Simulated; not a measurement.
# HfSi2P4 monolayer in a perpendicular field

Wanted: the out-of-plane response of the HfSi2P4 monolayer. A positive field points along +c.

Program: an electronic-structure code. Level of theory: plane-wave DFT, PBE-D3(BJ), built-in PAW (set soft_1); PAW set soft_1. Results are calculated unless marked as measured.

Most raw output is cut from this account.

## 1. Set-up

The cell holds 7 atoms: 4 P, 2 Si and 1 Hf. Its edges and angles: a = 3.480 Å, b = 3.480 Å, c = 48.788 Å, α = 90.0°, β = 90.0°, γ = 120.0°. Vacuum lies along c.

## 2. Relaxation

The starting cell is a guess, so the in-plane lattice and the atoms are relaxed first, with the slab cut off from its images along the normal.

input.yaml

```yaml
crystal:
  lattice:
    - [3.48, 0.0, 0.0]
    - [-1.74, 3.0137684052, 0.0]
    - [0.0, 0.0, 48.7875290589]
  atoms:
    - { symbol: P, position: [0.0, 0.0, 0.4089159747] }
    - { symbol: Si, position: [0.3333333333, 0.6666666667, 0.4221250417] }
    - { symbol: P, position: [0.3333333333, 0.6666666667, 0.465373799] }
    - { symbol: Hf, position: [0.0, 0.0, 0.5] }
    - { symbol: P, position: [0.3333333333, 0.6666666667, 0.534626201] }
    - { symbol: Si, position: [0.3333333333, 0.6666666667, 0.5778749583] }
    - { symbol: P, position: [0.0, 0.0, 0.5910840253] }
  periodic: [true, true, false]
kpoints:
  mp_grid: { grid: [12, 12, 1] }
hamiltonian:
  xc: pbe
  dispersion: d3bj
  pseudopotentials: { kind: paw, paw: { folder: soft_1 } }
scf:
  occupations: { method: fermi_dirac, width: 0.05 }
  convergence: { dr2_threshold: 1.0e-09 }
relax:
  f_tol: 0.004
  max_steps: 90
  cell: {}
output:
  write_potential: true
  write_density: true
  volumetric_format: npy
```

Started as:

```console
> dft run input.yaml --threads 2 --pin off --max-ram 3072MiB --backend cpu --events-out ev --progress --plain --runs-dir out
```

Run time: 2.1 min. Hardware: 2 threads of Arm Neoverse V2, shared host; peak memory 0.79 GiB.

The steps of the relaxation:

```tsv
step	energy less that of the first step (eV)	largest force component (eV/Å)	volume (Å³)
1	0.0000	3.5130	511.68
2	-1.6908	0.9137	518.27
3	-1.8907	0.1269	531.54
4	-1.9084	0.0750	543.22
5	-1.9092	0.0251	543.29
6	-1.9093	0.0007	543.30
7*	-1.9103	0.0014	543.30
```

Relaxation steps marked * repeat the geometry before them on a plane-wave basis chosen anew for their cell, so energy and pressure can jump there.

Forces are held to the 12 operations that the run works with; a distortion that breaks them can't arise in this run.

```tsv
cell as run	before	after	change
a (Å)	3.480	3.586	+3.0 %
b (Å)	3.480	3.586	+3.0 %
```

The atoms that moved most (Å, along periodic axes as changes of fractional coordinates times the final cell, across vacuum about the mean position):

```tsv
atom	dx	dy	dz	length
P7	0.000	0.000	0.292	0.292
P1	0.000	0.000	-0.292	0.292
P3	0.000	0.000	0.162	0.162
P5	0.000	0.000	-0.162	0.162
Si2	0.000	0.000	0.043	0.043
Si6	0.000	0.000	-0.043	0.043
```

Numbers from this step:

* energy at zero smearing: -20021.2831 eV

The lattice constant a goes from 3.480 to 3.586 Å.

## 3. Atoms held, field 0

A sawtooth potential applies the field, turning back in the middle of the vacuum. With the dipole correction the typed value is the field outside the slab. The induced dipole is small, so the SCF threshold is tight.

The cell differs from the one that the last finished run ended in (c 48.788 → 27.472 Å).

input.yaml

```yaml
crystal:
  lattice:
    - [3.5859128506, 0.0, 0.0]
    - [-1.7929564253, 3.1054916244, 0.0]
    - [0.0, 0.0, 27.4721739828]
  atoms:
    - { symbol: P, position: [0.0, 0.0, 0.3276042153] }
    - { symbol: Si, position: [0.3333333333, 0.6666666667, 0.3632583035] }
    - { symbol: P, position: [0.3333333333, 0.6666666667, 0.4443916677] }
    - { symbol: Hf, position: [0.0, 0.0, 0.5] }
    - { symbol: P, position: [0.3333333333, 0.6666666667, 0.5556083323] }
    - { symbol: Si, position: [0.3333333333, 0.6666666667, 0.6367416965] }
    - { symbol: P, position: [0.0, 0.0, 0.6723957847] }
kpoints:
  mp_grid: { grid: [18, 18, 1] }
  band_path:
    path: [[0, 0, 0], [0.5, 0, 0], [0.33333333, 0.33333333, 0], [0, 0, 0]]
    npoints: 16
hamiltonian:
  xc: pbe
  dispersion: d3bj
  pseudopotentials: { kind: paw, paw: { folder: soft_1 } }
scf:
  occupations: { method: fermi_dirac, width: 0.02585 }
  convergence: { dr2_threshold: 1.0e-10 }
efield:
  axis: 3
  dipole_correction: true
  ramp_position: 0.97
  ramp_width: 0.06
  amplitude: 0
output:
  dos: { projected: true, e_range: [-6, 5] }
  write_potential: true
  write_density: true
  volumetric_format: npy
  elf: true
```

It took 36 s on 2 threads; peak memory 0.73 GiB; 71 s of CPU time.

Numbers from this step:

```
energy at zero smearing   : -20021.2870 eV
work function, upper face : 5.499 eV
dipole along the normal   : -3.23e-6 e·Å
```

Running mean over a fixed 2.7 Å (it still follows the layers) of the planar mean; the ramp of the sawtooth is left out. Electron's electrostatic potential energy less the Fermi level against z:

z (Å), electron's electrostatic potential energy less the Fermi level (eV) and a bar from the least value:
```
      3.5       5.50 ##############################
      4.0       5.50 ##############################
      4.5       5.50 ##############################
      5.0       5.50 ##############################
      5.5       5.49 ##############################
      6.0       5.45 ##############################
      6.5       5.29 ##############################
      7.0       4.64 ############################
      7.5       2.70 #######################
      8.0      -0.10 #################
      8.5      -2.93 ##########
      9.0      -5.12 #####
      9.5      -6.20 ##
     10.0      -5.59 ####
     10.5      -4.37 #######
     11.0      -3.57 #########
     11.5      -3.23 #########
     12.0      -3.57 #########
     12.5      -5.36 ####
     13.0      -7.00 
     13.5      -7.18 
     14.0      -7.19 
     14.5      -6.94 #
     15.0      -5.25 #####
     15.5      -3.51 #########
     16.0      -3.25 #########
     16.5      -3.61 ########
     17.0      -4.43 #######
     17.5      -5.66 ####
     18.0      -6.19 ##
     18.5      -5.01 #####
     19.0      -2.80 ##########
     19.5       0.07 #################
     20.0       2.84 ########################
     20.5       4.70 ############################
     21.0       5.31 ##############################
     21.5       5.45 ##############################
     22.0       5.49 ##############################
     22.5       5.50 ##############################
     23.0       5.50 ##############################
     23.5       5.50 ##############################
     24.0       5.50 ##############################
```

The density of states has structure finer than the step of the table below, so its rows give means over 0.25 eV, whole bins alone (the curve runs from -6 to 1.99 eV). Peaks (eV: height): -4.700: 16.5, -4.590: 8.94, -3.930: 7.56, -2.090: 8.14, -1.840: 8.23, -1.070: 11.2, -0.840: 9.17.

Table of density of states by energy, zero at the Fermi level; means over each step:

```tsv
energy (eV)	density of states (states/eV a cell)
-5.75	0.372
-5.50	0.359
-5.25	0.534
-5.00	1.32
-4.75	5.61
-4.50	2.60
-4.25	4.07
-4.00	3.89
-3.75	4.58
-3.50	3.44
-3.25	4.14
-3.00	4.25
-2.75	3.57
-2.50	4.39
-2.25	3.55
-2.00	5.26
-1.75	5.96
-1.50	3.07
-1.25	4.19
-1.00	7.72
-0.75	5.27
-0.50	2.59
-0.25	1.22
0.00	0.755
0.25	1.30
0.50	2.48
0.75	2.17
1.00	1.01
1.25	0.669
1.50	1.38
1.75	1.36
```

Projected DOS per atom over height of the atomic layer and energy from the Fermi level. Layers: P Si P Hf P Si P from below.

Ten even steps from '0' (0.01 states/eV) to '9' (1.68 states/eV), each cell a mean:
```
1100011
1100011
0002000
0009000
0006000
0002000
0032300
3085803
6086806
4133314
7144417
4142414
3242423
4322234
4333334
3232323
3243423
2232322
4442444
1100011
0000000
0000000
```
Columns: height of the atomic layer (Å) from 9 to 18.5 (not evenly spaced); rows upwards: energy from the Fermi level (eV) from -5.96 to 1.96.

The electronic bands at the labelled points (eV, zero at the Fermi level):

```tsv
point	band 24	band 25	band 26	band 27	band 28	band 29	band 30	band 31
Γ	-1.06	-0.90	0.06	0.06	0.84	2.46	2.63	2.91
halfway	-1.54	-1.00	-0.79	-0.66	0.49	1.87	1.96	3.21
M	-1.60	-1.38	-1.33	-0.15	-0.06	1.30	1.35	2.62
halfway	-2.04	-1.74	-1.29	-0.76	0.75	2.57	2.75	3.02
K	-2.73	-2.46	-1.34	-0.52	1.44	2.35	2.35	2.87
halfway	-1.83	-1.09	-0.88	-0.88	0.59	2.74	3.18	3.21
Γ	-1.06	-0.90	0.06	0.06	0.84	2.46	2.63	2.91
```

ELF in the ca plane at fractional y = 0.667, with atoms of Si and P within 0.2 Å of it. It is the smooth field of the valence electrons, not physical close to the nuclei.

Values, 5 rows by 16 columns, each cell a mean:
```
0.00 0.03 0.35 0.70 0.63 0.36 0.10 0.29 0.15 0.15 0.29 0.10 0.37 0.64 0.70 0.33
0.00 0.01 0.20 0.54 0.70 0.52 0.34 0.64 0.27 0.29 0.63 0.33 0.53 0.70 0.54 0.19
0.00 0.00 0.02 0.15 0.53 0.51 0.78 0.50 0.53 0.54 0.50 0.78 0.51 0.52 0.14 0.02
0.00 0.00 0.01 0.10 0.39 0.49 0.83 0.24 0.50 0.51 0.24 0.84 0.48 0.39 0.09 0.01
0.00 0.01 0.10 0.37 0.70 0.58 0.56 0.77 0.41 0.43 0.77 0.55 0.59 0.70 0.36 0.09
```
Columns run along c (16.0 Å, from fractional 0.18 to 0.76 of the cell), rows up along a (3.6 Å). Atoms in or near the plane, at fractional coordinates: Si at (0.36, 0.33), P at (0.44, 0.33), P at (0.56, 0.33), Si at (0.64, 0.33).

Valence density in the ca plane at fractional y = 0.667, with atoms of Si and P within 0.2 Å of it. It is the smooth field of the valence electrons, not physical close to the nuclei.

Ten even steps from '0' (0.00 e/Å³) to '9' (0.80 e/Å³), each cell a mean:
```
00000000012343210001122343222110012344321000
00000000013443210001112344221100011234321000
00000000012344311112233333333211112344310000
00000000001345432235665322467643234553210000
00000000001244335577787423687776543443100000
00000000001232136895147423662399742233100000
00000000001233236796467423684588642233100000
00000000001245433457886323588764334453210000
00000000012344321123444322344421123443210000
```
Columns run along c (16.0 Å, from fractional 0.18 to 0.76 of the cell), rows up along a (3.6 Å). Atoms in or near the plane, at fractional coordinates: Si at (0.36, 0.33), P at (0.44, 0.33), P at (0.56, 0.33), Si at (0.64, 0.33).

Electrostatic potential energy in the ca plane at fractional y = 0.667, with atoms of Si and P within 0.2 Å of it. With pseudopotentials it is smooth inside the atoms' cores, unlike the true potential.

Values in eV, 5 rows by 16 columns, each cell a mean:
```
  6   6   6   2  -2   2   4   3  -6  -6   3   4   2  -2   2   6
  6   6   6   3  -2  -2   3   0  -3  -3   0   3  -2  -2   3   6
  6   6   6   4 -14 -25 -10 -34  -6  -6 -34  -9 -26 -13   4   6
  6   6   6   4 -18 -25 -16 -42  -9 -10 -43 -15 -25 -18   4   6
  6   6   6   4  -4 -10  -1 -10  -2  -2 -10   0 -11  -4   4   6
```
Columns run along c (16.0 Å, from fractional 0.18 to 0.76 of the cell; values clipped at the 3rd and 97th percentile), rows up along a (3.6 Å). Atoms in or near the plane, at fractional coordinates: Si at (0.36, 0.33), P at (0.44, 0.33), P at (0.56, 0.33), Si at (0.64, 0.33).

The work function of the upper face is 5.50 eV.

## 4. Atoms held, field 0.1 V/Å

Changes to input.yaml since step 3:

```diff
@@ -28,7 +28,6 @@
   dipole_correction: true
-  ramp_position: 0.97
-  ramp_width: 0.06
-  amplitude: 0
+  ramp_position: 0.9552
+  ramp_width: 0.0895
+  amplitude: 0.1
 output:
-  dos: { projected: true, e_range: [-6, 5] }
   write_potential: true
@@ -36,2 +35 @@
   volumetric_format: npy
-  elf: true
```

Elapsed: 38 s, on 2 threads; peak memory 0.71 GiB.

The dipole is 0.0701 e·Å.

## 5. Single point, field -0.1 V/Å

Changes to input.yaml since step 4:

```diff
@@ -30,3 +30,3 @@
   ramp_width: 0.0895
-  amplitude: 0.1
+  amplitude: -0.1
 output:
```

The job ended after 44 s (2 threads; peak memory 0.71 GiB).

The dipole is -0.0701 e·Å.

## 6. Response, atoms held

This step: plane-wave DFT, PBE-D3(BJ), built-in PAW (set soft_1); response to a field along the normal, atoms held; PAW set soft_1.

The dipoles give the slope, and the difference of two potentials shows where the field is screened.

Numbers from this step:

- equivalent conductor thickness p/(ε₀AE): 11.39 Å
- distance between the outer atoms: 9.472 Å

Dipole of the cell against applied field:

```tsv
applied field (V/Å)	dipole of the cell (e·Å)
-0.1000	-0.0701
0.0000	-3.2e-6
0.1000	0.0701
```

Local field over the applied field, running mean. From the potentials at -0.1 and 0.1 V/Å; running mean over 2.5 Å. Local field over applied field against z:

```tsv
z (Å)	local field over applied field
4.5	0.998
5.0	0.995
5.5	0.986
6.0	0.960
6.5	0.899
7.0	0.782
7.5	0.617
8.0	0.440
8.5	0.266
9.0	0.135
9.5	0.0804
10.0	0.0717
10.5	0.0728
11.0	0.0798
11.5	0.0678
12.0	0.0410
12.5	0.0331
13.0	0.0338
13.5	0.0258
14.0	0.0262
14.5	0.0340
15.0	0.0331
15.5	0.0422
16.0	0.0693
16.5	0.0795
17.0	0.0725
17.5	0.0718
18.0	0.0816
18.5	0.140
19.0	0.275
19.5	0.450
20.0	0.627
20.5	0.790
21.0	0.904
21.5	0.962
22.0	0.986
22.5	0.995
23.0	0.999
```

The induced electron density oscillates, so the rows of the table below give means over windows of 1 Å about each position, cut where the curve ends. Its maxima inside the range that stand out by 2 % of the span (Å: e/Å³ per V/Å): 8.0: 0.00357, 9.3: 9.4e-4, 11.0: 7.1e-4, 12.2: 8.4e-4, 14.3: 0.00121, 15.9: -2.0e-4, 17.3: 0.00154, 18.6: -5.6e-4. Its minima: 8.9: 5.6e-4, 10.2: -0.00154, 11.6: 2.0e-4, 13.2: -0.00121, 15.3: -8.4e-4, 16.5: -7.1e-4, 18.2: -9.4e-4, 19.5: -0.00357.

Electrons, planar mean, per unit field. The induced electron density by z; means over each step:

```tsv
z (Å)	induced electron density (e/Å³ per V/Å)
5	2.6e-5
6	2.3e-4
7	0.00140
8	0.00303
9	8.5e-4
10	-8.1e-4
11	4.0e-4
12	5.3e-4
13	-6.1e-4
14	5.1e-4
15	-2.8e-4
16	-4.4e-4
17	5.2e-4
18	-2.4e-4
19	-0.00195
20	-0.00254
21	-5.7e-4
22	-7.4e-5
23	-8.6e-6
```

By hand: between -0.1 and 0.1 V/Å the dipole changes by 0.1402 e·Å, a slope of 0.7009 e·Å²/V. A perfect conductor of thickness t has p = ε₀AEt, so t = 180.95 × 0.7009 / 11.136 = 11.39 Å (e/ε₀ = 180.95 V·Å, A in Å²).

The induced dipole is that of a conductor 11.39 Å thick.

## 7. What came out

| Property | Result |
| --- | --- |
| gap without field | none |
| work function, upper face | 5.50 eV |
| equivalent conductor thickness, atoms held | 11.4 Å |

The induced dipole equals that of a perfect conductor 11.39 Å thick, while the outer atoms lie 9.47 Å apart. There is no gap over 0.03 eV, with or without the field. The main runs have no spin polarisation; a magnetic state could lie lower and would change these results. Spin-orbit coupling is left out, which matters for the bands of elements this heavy. The outer anions sit over the metal atoms, one of several polytypes of such layers and not the lowest for every compound.

[Logs are printed without paths, hosts, clocks, repeated set-up lines and the standing remarks that a program may print on its own settings, such as how far it seeks lower states.]

[Hosts, paths, dates, database ids (printed as entryN), source tags and the programs' standing remarks are cut or masked in the printed files.]

[Maps of the electrostatic potential energy from the program leave out the sawtooth potential of an applied field or a dipole correction, so their vacuum need not be flat; planar profiles and work functions include it.]

[The density of states shown here was stored with 400 of the rows of the run's finer table, so its peaks can read low, often by over a quarter, or be missed, and its means over a window can be off by a tenth or more.]
